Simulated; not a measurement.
# Lattice dynamics of RbH (model cell, started as zinc blende), part 3 of 3

Task: relax RbH (model cell, started as zinc blende), then find its harmonic phonons.

DFT PBE, scalar-relativistic, plane waves, PAW; PAW set soft_1.

So far. Step 4 (Tight relaxation): The forces vanish by symmetry and the pressure is 0.001 GPa, within the tolerances set. The cell now holds 35.84 Å³/atom. Step 5 (Zone-centre response): Before it was imposed, the acoustic sum rule was missed by 2.5e-4 eV/Å² and the charge sum rule by 3.8e-5 e. Small misses are needed for a sound result but don't prove that mesh and cutoff are converged. The lowest optical mode is real, 478 cm⁻¹. The relaxed cell has a = 6.594 Å (conventional setting).

The structure was built from a prototype and need not be the compound's stable phase.

## 6. Phonons on a q mesh

Stability and thermal properties need the whole zone. Linear response on a 4×4×4 q mesh gives force constants as far as a supercell of that size would, and the tensors from the zone-centre run are typed in so that the long-range dipole term is interpolated apart.

Contents of input.yaml:

```yaml
crystal:
  lattice:
    - [0.0, 3.2970714613, 3.2970714613]
    - [3.2970714613, 0.0, 3.2970714613]
    - [3.2970714613, 3.2970714613, 0.0]
  atoms:
    - { symbol: Rb, position: [0.0, 0.0, 0.0] }
    - { symbol: H, position: [0.25, 0.25, 0.25] }
kpoints:
  mp_grid: { grid: [8, 8, 8] }
hamiltonian:
  xc: pbe
  pseudopotentials: { kind: paw, paw: { folder: soft_1 } }
scf:
  occupations: { method: fixed }
output:
  eigenvalues: true
phonons:
  method: dfpt
  qmesh: [4, 4, 4]
  temperatures: { t_max: 1000, t_step: 50 }
  qpath:
    path:
      - [[0.0, 0.0, 0.0], [-0.5, -0.5, 0.0], [-0.375, -0.375, 0.25]]
      - [[-0.375, 0.0, 0.375], [0.0, 0.0, 0.0], [0.0, 0.0, 0.5], [-0.5, -0.25, 0.25], [-0.5, -0.5, 0.0]]
    npoints: 10
  non_analytic_term:
    high_frequency_dielectric_tensor: [[2.3735, 0.0, 0.0], [0.0, 2.3735, 0.0], [0.0, 0.0, 2.3735]]
    born_effective_charges:
      - { species: Rb, tensor: [[0.9594, 0.0, 0.0], [0.0, 0.9594, 0.0], [0.0, 0.0, 0.9594]] }
      - { species: H, tensor: [[-0.9594, 0.0, 0.0], [0.0, -0.9594, 0.0], [0.0, 0.0, -0.9594]] }
    source: "zone-centre run at this cell"
```

On the command line:

```bash
dft run input.yaml --threads 4 --pin off --max-ram 10240MiB --backend cpu --events-out ev --progress --plain --runs-dir out
```

Numbers of over 12 decimals in the logs are rounded to 6 here.

The program printed:

```text
Warning: phonons: the dynamical matrix that this run interpolates holds no multipole term above the dipole-dipole one, and a site of this crystal is no centre of inversion, so its interpolated transverse optical and acoustic branches and sound speeds can stay off near Gamma, and the density of states and the thermodynamics with them. What a run solves at a wave vector of phonons.qpoints, Gamma apart, where the deck admits one, is free of this, and under fd what a larger phonons.supercell samples
[...]
Crystal: 2 atoms, lattice volume = 71.683 Å³
Basis set: ecut = 420 eV, 1411 PW (Γ), exchange–correlation on 64×64×64 points (8 copies of the dense FFT grid, shifted against one another)
Bands: 9, of which v1, the nominal top of the filled ones, is band 5 counted from 1 (4 counted from 0)
Symmetry: 24 space group operations
k-points: 29 of 512 (time reversal used)
[...]
SCF iter   1: F=—  HF=-3284.047147 eV  |F-HF|=—  |Δ(HF+E_count)|=         —  Δρ=3.93e-2  dr2=1.87e0  ethr=3.10e-3  ⟨swp⟩=5.2  Hψ=1663  notcnv=0  defer=50
[...]
SCF iter   8: F=-3283.439591 eV  HF=-3283.439591 eV  |F-HF|=1.00e-11  |Δ(HF+E_count)|=  3.14e-10  Δρ=1.08e-7  dr2=8.12e-12  ethr=1.00e-12  ⟨swp⟩=9.8  Hψ=2073  notcnv=0
SCF 1 converged in 8 iterations: F = -3283.439591 eV  dr2 = 8.12e-12
[...]
NSCF: frozen V_eff on 29 k-points
[...]
DFPT response loops at q = (0, 0, 0) (fractional): preconditioner auto → none (the input reference at scf.mixing.eps_inf says where Resta's filter doesn't serve); β = 0.50; Broyden in place of MSR1
[...]
SCF converged after 8 iterations
Free energy (F): -3283.439591 eV
[...]
Internal energy: -3283.439591 eV  (E = F + TS)
E sigma→0 (E₀):  -3283.439591 eV
Fermi energy:    0.731814 eV
[...]
--- Band table (eV; the first three rows and the last of 29) ---
[...]
--- Phonons (Γ-DFPT): 2 representative perturbations + reference (Σ response iterations 7) ---
  ASR residual: 2.686e-4 → 0.000e0 eV/Å²; symmetrization residual: 1.690e-7 eV/Å²
  ASR residual per site (eV/Å²): 2.69e-4 4.42e-5
  Γ frequencies (cm⁻¹): 0.00 0.00 0.00 477.84 477.84 477.84
--- Phonons (arbitrary-q DFPT): 8 irreducible q on the 4×4×4 mesh ---
  q = [0.0000, 0.0000, 0.0000] (star 1, of the zone-centre solve; hermiticity 4.04e-7, symmetrization 3.19e-14): -0.00 -0.00 0.00 477.84 477.84 477.84
  q = [0.0000, 0.0000, 0.2500] (star 8, 2 solved perturbations on 288 of 512 k-point pairs; hermiticity 1.57e-7, symmetrization 3.54e-9): 19.72 19.72 57.40 478.31 478.31 684.56
[...]
q = [0.0000, 0.2500, 0.2500] (star 6, 4 solved perturbations in 528 linear systems a pass and spin channel, the states on 164 of 512 k-point pairs; hermiticity 4.42e-7, symmetrization 1.42e-8): 34.97 34.97 52.45 484.15 484.15 689.14
[...]
sum rule: each row above includes the acoustic sum rule's correction from the zone centre's row sums; it moved no ω² by more than (3.45 cm⁻¹)²
  mesh force constants: q→R imaginary residual 1.11e-18; ASR residual 2.686e-4 → 0.000e0 eV/Å²; symmetrization residual 8.882e-16 eV/Å²
  interpolated dispersion: 63 rows × 6 modes
  density of states and harmonic sums: on the 16×16×16 q-mesh, interpolated from the force constants of a 4×4×4 supercell (with the dipole–dipole term of supplied tensors)
  largest difference from the sums on the solved wave vectors: F 1.31e-2 eV, S 1.71e-5 and C_V 3.93e-6 eV/K
  zero-point energy: 0.112014 eV/cell   skipped modes (ω ≤ 0): 3   left out of the sums: 1.22e-4 of the cell's modes: C_V's classical limit lies that fraction below 3 k_B per atom; for a crystal, a wire or a layer, F and S can be off by more, and a phonons.interpolated_qmesh denser along its periods is the remedy for the sampling
```

Run time: 39 s. Hardware: 4 threads of Intel Xeon Platinum 8488C (Sapphire Rapids), shared host; peak memory 1.1 GiB; 2.4 min of CPU time.

This step gave:

```yaml
sum_rule_residual_before_enforcement: 2.69e-4 eV/Å²
lowest_frequency_on_the_path: 0 cm⁻¹
highest_frequency_on_the_path_or_at_a_solved_wavevector: 703.9 cm⁻¹
mean_frequency: 301.2 cm⁻¹
debye_temperature_second_moment: 734 K
logarithmic_mean_frequency: 161.5 cm⁻¹
lowest_mode_on_the_q_mesh_acoustic_modes_at_gamma_apart: 19.72 cm⁻¹
zero_point_energy_per_atom: 56.01 meV
heat_capacity_at_300_k: 19.61 J/(mol atoms K)
vibrational_entropy_at_300_k: 34.46 J/(mol atoms K)
edges_of_the_widest_gap_between_branches_on_path_and_mesh: 85.9, 477.8 cm⁻¹
```

Frequencies (cm⁻¹) solved at each irreducible wavevector; negative means imaginary. Frequencies by wavevector, by row:

| q in reciprocal lattice units | star | mode 1 | mode 2 | mode 3 | mode 4 | mode 5 | mode 6 |
| --- | --- | --- | --- | --- | --- | --- | --- |
| 0 0 0 | 1 | 0 | 0 | 0 | 477.8 | 477.8 | 477.8 |
| 0 0 0.25 | 8 | 19.7 | 19.7 | 57.4 | 478.3 | 478.3 | 684.6 |
| 0 0 -0.5 | 4 | 28 | 28 | 85.9 | 478.9 | 478.9 | 663.4 |
| 0 0.25 0.25 | 6 | 35 | 35 | 52.5 | 484.1 | 484.1 | 689.1 |
| 0 0.25 -0.5 | 24 | 41.5 | 55.4 | 76.6 | 484.2 | 523.4 | 647 |
| 0 0.25 -0.25 | 12 | 30 | 56.1 | 71 | 478.4 | 531.2 | 644.1 |
| 0 -0.5 -0.5 | 3 | 51 | 51 | 80.4 | 489.4 | 489.4 | 672 |
| 0.25 -0.5 -0.25 | 6 | 59.7 | 67.9 | 68.6 | 492.7 | 560.4 | 612.9 |

Interpolated from a 4×4×4 q mesh, with the LO-TO term (at Γ the limit along the path; where Γ stands inside the path, tables give the limit on arrival). Phonon branches along the path, in cm⁻¹:

```
    point  branch 1  branch 2  branch 3  branch 4  branch 5  branch 6
        Γ         0         0         0       478       478       704
  halfway        35        35        52       484       484       689
        X        51        51        80       489       489       672
  halfway        49        58        79       488       505       661
        U        45        69        74       484       540       635
jump to K        45        69        74       484       540       635
  halfway        21        44        60       478       502       670
        Γ         0         0         0       478       478       704
  halfway        20        20        57       478       478       685
        L        28        28        86       479       479       663
  halfway        40        53        80       483       534       635
        W        60        68        69       493       560       613
  halfway        56        57        77       491       516       651
        X        51        51        80       489       489       672
```

The phonon branches as a text plot (rows in cm⁻¹):

```
    689 |***********             *************
    660 |           *****      **             *******         ***
    631 |                ******                      ****  ***
    601 |                                                **
    572 |                                                **
    543 |                ******                       ***  **
    513 |              **      **                   **       **
    484 |********************************************************
    455 |
    425 |
    396 |
    367 |
    337 |
    308 |
    279 |
    249 |
    220 |
    191 |
    161 |
    132 |
    103 |
     73 |       *****************            ********************
     44 |   ************************      ***     ********  *****
     15 |******                ********************
         Γ           X  U|K            Γ         L        W     X
```

Tetrahedra on a 16×16×16 mesh, mean over bins of 10 cm-1. Interpolated from a 4×4×4 q mesh. Phonon density of states against wavenumber; read off at these points:

wavenumber (cm⁻¹), phonon density of states (1/cm⁻¹/cell) and a bar:
```
        5     0.0013 
       25     0.0280 ##########
       45     0.0582 #####################
       55     0.0480 #################
       75     0.0600 #####################
      105     0.0000 
      125     0.0000 
      145     0.0000 
      175     0.0000 
      195     0.0000 
      225     0.0000 
      245     0.0000 
      275     0.0000 
      295     0.0000 
      315     0.0000 
      345     0.0000 
      365     0.0000 
      395     0.0000 
      415     0.0000 
      435     0.0000 
      465     0.0000 
      485     0.0845 ##############################
      515     0.0125 ####
      535     0.0105 ####
      565     0.0000 
      585     0.0000 
      605     0.0000 
      635     0.0132 #####
      655     0.0170 ######
      685     0.0081 ###
      705     0.0005
```

The partial phonon density of states has structure finer than the step of the table below, so its rows give means over 25 cm⁻¹, whole bins alone (the curve runs from -10 to 733 cm⁻¹). Peaks (cm⁻¹: height): H 480.9: 0.0689, 658.6: 0.0168; Rb 46.1: 0.0555, 74.2: 0.0497.

Phonopy on the run's constants, 15x15x15 mesh, Gaussian sigma 5.3 cm-1. Interpolated from a 4×4×4 q mesh. Partial phonon density of states against wavenumber; means over each step; values in 1/cm⁻¹/cell:

| wavenumber (cm⁻¹) | H | Rb |
| --- | --- | --- |
| 25 | 2.7e-4 | 0.0287 |
| 50 | 3.0e-4 | 0.0501 |
| 75 | 7.6e-5 | 0.0372 |
| 100 | 2.8e-7 | 0.00147 |
| 125 | 0 | 0 |
| 150 | 0 | 0 |
| 175 | 0 | 0 |
| 200 | 0 | 0 |
| 225 | 0 | 0 |
| 250 | 0 | 0 |
| 275 | 0 | 0 |
| 300 | 0 | 0 |
| 325 | 0 | 0 |
| 350 | 0 | 0 |
| 375 | 0 | 0 |
| 400 | 0 | 0 |
| 425 | 0 | 0 |
| 450 | 4.1e-5 | 1.8e-7 |
| 475 | 0.0351 | 3.2e-4 |
| 500 | 0.0251 | 1.8e-4 |
| 525 | 0.0111 | 4.7e-5 |
| 550 | 0.00770 | 1.9e-5 |
| 575 | 4.4e-4 | 5.2e-7 |
| 600 | 3.9e-4 | 0 |
| 625 | 0.00900 | 3.7e-6 |
| 650 | 0.0154 | 2.3e-5 |
| 675 | 0.0121 | 5.3e-5 |
| 700 | 0.00303 | 2.6e-5 |

Second derivatives of the energy by pair, one row for each kind of neighbour of each atom listed. Each entry sums the pair over the periodic images of the supercell that the q mesh stands for, and in a polar crystal it holds the long-range dipole part too. Force constants by pair, by row:

| atom | neighbour | distance (Å) | third of the trace (eV/Å²) | along the pair's line (eV/Å²) |
| --- | --- | --- | --- | --- |
| Rb1 | itself | 0 | 1.417 | – |
| Rb1 | H | 2.855 | -0.2925 | -0.5391 |
| Rb1 | Rb | 4.663 | -0.0274 | -0.1919 |
| Rb1 | H | 5.468 | 0.0051 | 0.0772 |
| Rb1 | Rb | 6.594 | -0.0054 | -0.0417 |
| Rb1 | H | 7.186 | 0.0094 | 0.0439 |
| H2 | itself | 0 | 1.135 | – |
| H2 | Rb | 2.855 | -0.2925 | -0.5391 |
| H2 | H | 4.663 | -0.0051 | -0.1253 |
| H2 | Rb | 5.468 | 0.0051 | 0.0772 |
| H2 | H | 6.594 | -0.0013 | -0.03 |
| H2 | Rb | 7.186 | 0.0094 | 0.0439 |

Harmonic thermodynamic functions per atom, from the density of states. Interpolated from a 4×4×4 q mesh. Thermodynamic functions, by row:

```csv
T (K),F_vib (meV/atom),S (J/mol-atom/K),C_V (J/mol-atom/K)
0,56.01,0,0
50,53.92,9.683,10.27
100,46.69,17.51,12.22
200,23.21,27.17,16.3
300,-8.86,34.46,19.61
400,-47.74,40.38,21.5
500,-92.22,45.31,22.58
600,-141.4,49.49,23.24
700,-194.6,53.1,23.66
800,-251.3,56.28,23.95
900,-311.2,59.12,24.14
1000,-373.8,61.67,24.29
```

Harmonic mean-square displacement, third of the trace. Interpolated from a 4×4×4 q mesh. Mean square displacements, by row:

```csv
T (K),Rb1 U_eq (Å²),H2 U_eq (Å²)
0,0.00456,0.03347
100,0.02092,0.04634
300,0.06153,0.08213
600,0.1228,0.1467
```

Symmetry leaves 8 wavevectors to solve. The lowest mode among them, the acoustic zeros apart, lies at q = (0, 0, 0.25) and is real, 19.7 cm⁻¹.

## 7. Isotope substitution

An isotope changes the mass and not the force constants, so no new electronic calculation is needed; the shifts show which modes move this element.

The same force constants with the mass of H changed from 1.008 to 2.014 u (phonopy, no LO-TO term). Both lists are sorted by frequency; levels can cross, so a row need not hold one and the same mode. Modes under 3 cm⁻¹ are left out. Isotope shifts, by row:

```csv
q,rank,natural mass (cm⁻¹),changed mass (cm⁻¹)
0 0 0,4,477.8,340
0 0 0,5,477.8,340
0 0 0,6,477.8,340
0 0 0.25,1,19.72,19.61
0 0 0.25,2,19.72,19.61
0 0 0.25,3,57.4,57.2
0 0 0.25,4,478.3,340.2
0 0 0.25,5,478.3,340.2
0 0 0.25,6,684.6,486
0 0 -0.5,1,28.03,27.89
0 0 -0.5,2,28.03,27.89
0 0 -0.5,3,85.93,85.92
0 0 -0.5,4,478.9,340.5
0 0 -0.5,5,478.9,340.5
0 0 -0.5,6,663.4,469.3
0 0.25 0.25,1,34.97,34.81
0 0.25 0.25,2,34.97,34.81
0 0.25 0.25,3,52.45,52.27
0 0.25 0.25,4,484.1,344
0 0.25 0.25,5,484.1,344
0 0.25 0.25,6,689.1,489.2
```

A mode of this element alone would shift by -29.26 %. The highest zone-centre frequency without the field goes from 477.8 to 340.0 cm⁻¹ (-28.8 %). The product of the frequency ratios over all optical modes at Γ is 0.360; the product rule, (m/m′)^(3k/2) (M′/M)^(3/2) with k = 1 such atoms and M the mass of the cell, gives 0.360.

## 8. Results

```json
{"space group after relaxation (within 0.01 Å)": "F-43m", "volume per atom": "35.8 Å³", "gap on the k-mesh": "3.40 eV", "highest optical mode at the zone centre (no LO-TO term)": "478 cm⁻¹", "top of the zone-centre spectrum with the field": "704 cm⁻¹", "lowest optical zone-centre mode": "478 cm⁻¹", "mean high-frequency dielectric constant": "2.37", "mean static dielectric constant": "5.15", "largest Born charge (third of the trace)": "0.959 e", "lowest mode on the q mesh (acoustic modes at Γ apart)": "19.7 cm⁻¹", "highest frequency on the path or at a solved wavevector": "704 cm⁻¹", "zero-point energy per atom": "56.0 meV", "heat capacity at 300 K": "19.6 J/(mol atoms K)", "vibrational entropy at 300 K": "34.5 J/(mol atoms K)", "Debye temperature (second moment)": "734 K", "imaginary modes on the 4×4×4 q mesh": "none"}
```

In words: The structure is a minimum as far as tested: no mode is imaginary at the 8 irreducible wavevectors of the 4×4×4 mesh, and the softest away from the acoustic zeros lies at 20 cm⁻¹. Without the field, the optical modes at Γ form one degenerate level at 478 cm⁻¹. The highest mode in this list at Γ, 477.8 cm⁻¹, is mostly motion of H (99 % of the kinetic energy). With the macroscopic field of the longitudinal modes the top of the zone-centre spectrum lies at 704 cm⁻¹, against 478 cm⁻¹ without it. Lattice motion raises the mean dielectric constant from 2.373 to 5.151. The strongest infrared line is at 478 cm⁻¹. Averaged over orientations, the strongest Raman line at 532 nm and 300 K is at 478 cm⁻¹, among the modes without the field; their longitudinal partners can be Raman active too. On the path and the mesh, the widest gap between branches runs from 86 to 478 cm⁻¹. The program warns that the interpolation holds no quadrupole term, so branches close to Γ can be off in this crystal. The starting cell was built on a prototype and not taken from a measurement, so the phase need not exist. These are harmonic frequencies at zero temperature: anharmonic shifts, linewidths and thermal expansion are left out.

[Logs are printed without paths, hosts, clocks, repeated set-up lines and the standing remarks that a program may print on its own settings, such as how far it seeks lower states.]

[Hosts, paths, dates, database ids (printed as entryN), source tags and the programs' standing remarks are cut or masked in the printed files.]
